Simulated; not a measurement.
## 3-layer antimonene (AB) in a perpendicular field

The cell holds 6 atoms: 6 Sb. Cell: a = 4.146 Å, b = 4.146 Å, c = 28.914 Å, α = 90.0°, β = 90.0°, γ = 120.0°. Regions: layer 1: antimonene, 2 atoms (2 Sb); layer 2: antimonene, 2 atoms (2 Sb); layer 3: antimonene, 2 atoms (2 Sb). Vacuum lies along c.

| Quantity | Value |
| --- | --- |
| method | plane-wave DFT, PBE-D3(BJ), built-in PAW (and 1 further level or step) |
| program | unnamed code |
| settings of one run | cutoff 420 eV, 12×12×1 k-mesh, smearing width 0.02585 eV, 3 layers, stack 3-layer antimonene (AB), PAW set soft 2 |
| cost | 12 runs, 9.2 min in all on 4 threads of Arm Neoverse V1, shared host (the runs of this entry) |
| notes | The program’s warnings: xc potential rough in thin density. There is no gap over 0.03 eV, with or without the field. Spin-orbit coupling is left out, which matters for the bands of elements this heavy. |
| gap without field | none |
| work function, upper face | 3.93 eV |
| step between the vacuum levels | 0.0443 eV |
| equivalent conductor thickness, atoms held | 13.4 Å |

The induced dipole equals that of a perfect conductor 13.40 Å thick, while the outer atoms lie 10.91 Å apart. The two faces differ: the vacuum level above lies 0.04 eV higher than the one below.

[Hosts, paths, dates, database ids (printed as entryN), source tags and the programs' standing remarks are cut or masked in the printed files.]

[Maps of the electrostatic potential energy from the program leave out the sawtooth potential of an applied field or a dipole correction, so their vacuum need not be flat; planar profiles and work functions include it.]
